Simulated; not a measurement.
# K on Ru(0001): change of the work function, part 2 of 2

How does one ordered layer of K (hcp site) change the work function of Ru(0001), and what dipole does each adsorbate carry?

Plane-wave DFT, PBE, built-in PAW.

So far, work function, upper face (eV): step 2 (the clean slab) 5.03; step 3 (adsorbate added) 1.67; step 5 (the slab at 0.25 ML, atoms frozen) 1.68; step 6 (the substrate of the 0.25 ML cell alone) 5.05; step 7 (the adsorbate layer of the 0.25 ML cell alone) 2.44.

## (8) Density difference at 0.25 ML

This step: plane-wave DFT, PBE, built-in PAW; density difference on adsorption.

The densities of the parts are taken from that of the whole and averaged over planes; the first moment of what is left gives the step in the potential.

Numbers from this step:

| Quantity | Value |
| --- | --- |
| largest charge moved | 0.009683 e/Å² |
| potential step from the moved charge | -3.358 eV |

The electron density difference oscillates, so the rows of the table below give means over windows of 1 Å about each position, cut where the curve ends. Its maxima inside the range that stand out by 2 % of the span (Å: e/Å³): 9.1: 2.7e-4, 12.8: 0.00151, 13.7: 0.00116, 15.4: 0.00251, 16.6: 0.0129, 19.0: -0.00269. Its minima: 12.3: -2.5e-4, 13.3: -0.00240, 15.0: -0.00359, 15.7: -0.00668, 18.0: -0.00406, 19.6: -0.00328.

Planar mean, whole system less its parts. The electron density difference by z; means over each step:

z (Å), electron density difference (e/Å³) and a bar from the least value:
```
        4     0.0000 ########
        5     0.0000 ########
        6     0.0000 ########
        7     0.0000 ########
        8     0.0001 ########
        9     0.0000 ########
       10     0.0000 ########
       11    -0.0001 ########
       12    -0.0001 ########
       13    -0.0001 ########
       14     0.0002 #########
       15    -0.0009 ######
       16     0.0018 #############
       17     0.0087 ##############################
       18    -0.0032 
       19    -0.0031 
       20    -0.0026 ##
       21    -0.0007 ######
       22     0.0000 ########
       23     0.0001 ########
       24     0.0000 ########
       25     0.0000 ########
       26     0.0000 ########
       27     0.0000 ########
```

Planar mean, whole system less its parts. Electrons moved below z against z:

z (Å), electrons moved below z (e/Å²) and a bar from the least value:
```
        4    0.00000 ########
        5    0.00000 ########
        6   -0.00001 ########
        7   -0.00004 ########
        8   -0.00002 ########
        9    0.00001 ########
       10    0.00003 ########
       11   -0.00001 ########
       12   -0.00010 #######
       13    0.00033 #########
       14    0.00003 ########
       15   -0.00076 ######
       16   -0.00281 
       17    0.00760 #############################
       18    0.00803 ##############################
       19    0.00451 ####################
       20    0.00148 ############
       21    0.00004 ########
       22   -0.00013 #######
       23   -0.00007 ########
       24   -0.00003 ########
       25   -0.00001 ########
       26    0.00000 ########
       27    0.00000 ########
```

## (9) The same run with other settings: efield.amplitude = 0.2 and efield.ramp_width = 0.04

This step: plane-wave DFT, PBE, built-in PAW.

System of this step: K/Ru(0001). The cell holds 17 atoms: 16 Ru and 1 K. Cell: a = 5.400 Å, b = 5.400 Å, c = 27.694 Å, α = 90.0°, β = 90.0°, γ = 60.0°. Vacuum lies along c.

A run with a changed input: it repeats the earlier run at 0.25 ML with efield.amplitude to 0.2 and efield.ramp_width from 0.06 to 0.04; its output block differs too.

input.yaml

```yaml
crystal:
  lattice:
    - [5.4, 0.0, 0.0]
    - [2.7, 4.6765371804, 0.0]
    - [0.0, 0.0, 27.6936067313]
  atoms:
    - { symbol: Ru, position: [0.3333333333, 0.3333333333, 0.324984755] }
    - { symbol: Ru, position: [0.0, 0.0, 0.4022011329] }
    - { symbol: Ru, position: [0.3333333333, 0.3333333333, 0.4801696004] }
    - { symbol: Ru, position: [0.0, 0.0, 0.5552616944] }
    - { symbol: Ru, position: [0.3333333333, 0.8333333333, 0.324984755] }
    - { symbol: Ru, position: [0.0, 0.5, 0.4022011329] }
    - { symbol: Ru, position: [0.3333333333, 0.8333333333, 0.4801696004] }
    - { symbol: Ru, position: [0.0, 0.5, 0.5552616944] }
    - { symbol: Ru, position: [0.8333333333, 0.3333333333, 0.324984755] }
    - { symbol: Ru, position: [0.5, 0.0, 0.4022011329] }
    - { symbol: Ru, position: [0.8333333333, 0.3333333333, 0.4801696004] }
    - { symbol: Ru, position: [0.5, 0.0, 0.5552616944] }
    - { symbol: Ru, position: [0.8333333333, 0.8333333333, 0.324984755] }
    - { symbol: Ru, position: [0.5, 0.5, 0.4022011329] }
    - { symbol: Ru, position: [0.8333333333, 0.8333333333, 0.4801696004] }
    - { symbol: Ru, position: [0.5, 0.5, 0.5552616944] }
    - { symbol: K, position: [0.3333333333, 0.3333333333, 0.675015245] }
kpoints:
  mp_grid: { grid: [7, 7, 1] }
hamiltonian:
  xc: pbe
scf:
  occupations: { method: fermi_dirac, width: 0.1 }
  convergence: { dr2_threshold: 1.0e-08 }
efield:
  axis: 3
  dipole_correction: true
  ramp_position: 0.97
  ramp_width: 0.04
  amplitude: 0.2
relax:
  f_tol: 0.02
  max_steps: 60
  constraints: [{ sites: [0, 1, 4, 5, 8, 9, 12, 13] }]
output:
  bader: true
  dos: { projected: true, e_range: [-8, 4] }
  write_potential: true
  write_density: true
  volumetric_format: npy
```

Run with:

```sh
dft run input.yaml --threads 4 --pin off --max-ram 6144MiB --backend cpu --events-out ev --progress --plain --runs-dir out
```

Elapsed: 2.9 min, on 4 threads of Arm Neoverse V2, shared host; peak memory 2.8 GiB.

Relaxation path:

| step | energy less that of the first step (eV) | largest force component (eV/Å) |
| --- | --- | --- |
| 1 | 0.0000 | 0.5100 |
| 2 | -0.0455 | 0.4473 |
| 3 | -0.1105 | 0.1942 |
| 4 | -0.1171 | 0.1457 |
| 5 | -0.1226 | 0.0172 |

Forces are held to the 6 operations that the run works with; a distortion that breaks them can't arise in this run.

The atoms that moved most (Å):

| atom | dx | dy | dz | length |
| --- | --- | --- | --- | --- |
| K17 | 0.000 | 0.000 | -0.380 | 0.380 |
| Ru4 | 0.000 | 0.000 | 0.030 | 0.030 |
| Ru16 | 0.016 | 0.009 | 0.006 | 0.019 |
| Ru8 | -0.016 | 0.009 | 0.006 | 0.019 |
| Ru12 | 0.000 | -0.018 | 0.006 | 0.019 |
| Ru3 | 0.000 | 0.000 | 0.006 | 0.006 |

Final coordinates:

```xyz
17
Lattice="5.4000 0.0000 0.0000 2.7000 4.6765 0.0000 0.0000 0.0000 27.6936" Properties=species:S:1:pos:R:3
Ru    2.7000    1.5588    9.0000
Ru    0.0000    0.0000   11.1384
Ru    2.7000    1.5588   13.3033
Ru    0.0000    0.0000   15.4077
Ru    4.0500    3.8971    9.0000
Ru    1.3500    2.3383   11.1384
Ru    4.0469    3.8989   13.2960
Ru    1.3341    2.3474   15.3836
Ru    5.4000    1.5588    9.0000
Ru    2.7000    0.0000   11.1384
Ru    5.4000    1.5552   13.2960
Ru    2.7000   -0.0183   15.3836
Ru    6.7500    3.8971    9.0000
Ru    4.0500    2.3383   11.1384
Ru    6.7531    3.8989   13.2960
Ru    4.0659    2.3474   15.3836
K     2.7000    1.5588   18.3139
```

Numbers from this step:

```yaml
energy_at_zero_smearing: -95589.5808 eV
dipole_along_the_normal: 0.8775 e·Å
```

The density of states has structure finer than the step of the table below, so its rows give means over 0.5 eV, whole bins alone (the curve runs from -8 to 1.98 eV). Peaks (eV: height): -4.12: 47.2, -3.46: 39.2, -2.62: 41.9, -2.20: 54.3, -2.02: 38.8, 0.96: 47.0, 1.32: 42.2.

The density of states by energy, zero at the Fermi level; means over each step:

| energy (eV) | density of states (states/eV a cell) |
| --- | --- |
| -7.5 | 0.358 |
| -7.0 | 0.900 |
| -6.5 | 1.15 |
| -6.0 | 8.47 |
| -5.5 | 20.5 |
| -5.0 | 18.1 |
| -4.5 | 21.9 |
| -4.0 | 20.8 |
| -3.5 | 15.4 |
| -3.0 | 18.6 |
| -2.5 | 24.1 |
| -2.0 | 32.6 |
| -1.5 | 27.1 |
| -1.0 | 17.3 |
| -0.5 | 17.3 |
| 0.0 | 19.3 |
| 0.5 | 19.2 |
| 1.0 | 26.3 |
| 1.5 | 25.7 |

Projected DOS per atom over height of the atomic layer and energy from the Fermi level. Layers: Ru4 Ru4 Ru4 Ru4 K from below.

Ten even steps from '_' (0.00 states/eV) to '@' (2.34 states/eV), each cell a mean:
```
--------__
**%%%%++::
**++++**--
++====++::
**----++..
**----++__
++--::==..
##**++##__
@@****@@__
##++++%%__
**##**##__
======--__
========__
++**++++__
**++++++__
--****==__
::##%%--__
__--==..__
__________
__________
__________
__________
```
Columns: height of the atomic layer (Å) from 9 to 18.3 (not evenly spaced); rows upwards: energy from the Fermi level (eV) from -7.96 to 1.95.

| quantity | this run | earlier run | difference |
| --- | --- | --- | --- |
| dipole along the normal (e·Å) | 0.8775 | 0.4735 | 0.40 |

The applied field differs between the two, so the dipoles differ in any case.

## (10) Varying the input: efield.ramp_width = 0.15 and efield.amplitude = 0.3

System of this step: Ru(0001). The cell holds 4 atoms: 4 Ru. Its edges and angles: a = 2.700 Å, b = 2.700 Å, c = 24.415 Å, α = 90.0°, β = 90.0°, γ = 60.0°. Vacuum lies along c.

Another changed input: it repeats the earlier run at 0 ML with efield.ramp_width from 0.06 to 0.15 and efield.amplitude to 0.3.

input.yaml

```yaml
crystal:
  lattice:
    - [2.7, 0.0, 0.0]
    - [1.35, 2.3382685902, 0.0]
    - [0.0, 0.0, 24.4152]
  atoms:
    - { symbol: Ru, position: [0.6666666667, 0.6666666667, 0.3686228251] }
    - { symbol: Ru, position: [0.0, 0.0, 0.4562076084] }
    - { symbol: Ru, position: [0.6666666667, 0.6666666667, 0.5437923916] }
    - { symbol: Ru, position: [0.0, 0.0, 0.6313771749] }
kpoints:
  mp_grid: { grid: [13, 13, 1] }
hamiltonian:
  xc: pbe
scf:
  occupations: { method: fermi_dirac, width: 0.1 }
  convergence: { dr2_threshold: 1.0e-08 }
efield:
  axis: 3
  dipole_correction: true
  ramp_position: 0.97
  ramp_width: 0.15
  amplitude: 0.3
relax:
  f_tol: 0.02
  max_steps: 60
  constraints: [{ sites: [0, 1] }]
output:
  write_potential: true
  write_density: true
  volumetric_format: npy
```

Elapsed: 9.2 s, on 4 threads; peak memory 0.51 GiB.

The steps of the relaxation:

| step | energy less that of the first step (eV) | largest force component (eV/Å) |
| --- | --- | --- |
| 1 | 0.0000 | 0.5746 |
| 2 | -0.0127 | 0.2650 |
| 3 | -0.0161 | 0.0163 |

The run keeps the 6 symmetry operations that it works with, so distortions that break them were not tested.

The atoms that moved most (Å):

| atom | dx | dy | dz | length |
| --- | --- | --- | --- | --- |
| Ru4 | 0.000 | 0.000 | -0.038 | 0.038 |
| Ru3 | 0.000 | 0.000 | 0.021 | 0.021 |

Final coordinates:

```
Ru
1.0
     2.70000    0.00000    0.00000
     1.35000    2.33827    0.00000
     0.00000    0.00000   24.41520
Ru
4
Direct
  0.66667 0.66667 0.36862
  0.00000 0.00000 0.45621
  0.66667 0.66667 0.54466
  0.00000 0.00000 0.62981
```

This step gave:

```
energy at zero smearing : -23512.6678 eV
dipole along the normal : 0.1059 e·Å
```

| quantity | this run | earlier run | difference |
| --- | --- | --- | --- |
| dipole along the normal (e·Å) | 0.1059 | 0.001092 | 0.10 |

The applied field differs between the two, so the dipoles differ in any case.

## (11) What came out

```yaml
work_function_of_the_clean_face: 5.03 eV
work_function_at_0p25_ml: 1.67 eV
dipole_per_adsorbate_at_0p25_ml_positive_end_outwards: 2.25 D
step_of_the_potential_from_the_moved_charge_at_0p25_ml_upper_less_lower_side_atoms_held: -3.36 eV
```

**Reading.** K lowers the work function of Ru(0001) at the lowest coverage, by 3.36 eV: the adsorbate layer has its positive end outwards. One coverage alone was completed, so no trend follows. The slab has 4 layers, at the tabulated experimental lattice constant, one starting site was run, and quantum-size effects of a slab this thin can reach one or two tenths of an eV.

[Logs are printed without paths, hosts, clocks, repeated set-up lines and the standing remarks that a program may print on its own settings, such as how far it seeks lower states.]

[Hosts, paths, dates, database ids (printed as entryN), source tags and the programs' standing remarks are cut or masked in the printed files.]

[Maps of the electrostatic potential energy from the program leave out the sawtooth potential of an applied field or a dipole correction, so their vacuum need not be flat; planar profiles and work functions include it.]

[The density of states shown here was stored with 400 of the rows of the run's finer table, so its peaks can read low, often by over a quarter, or be missed, and its means over a window can be off by a tenth or more.]
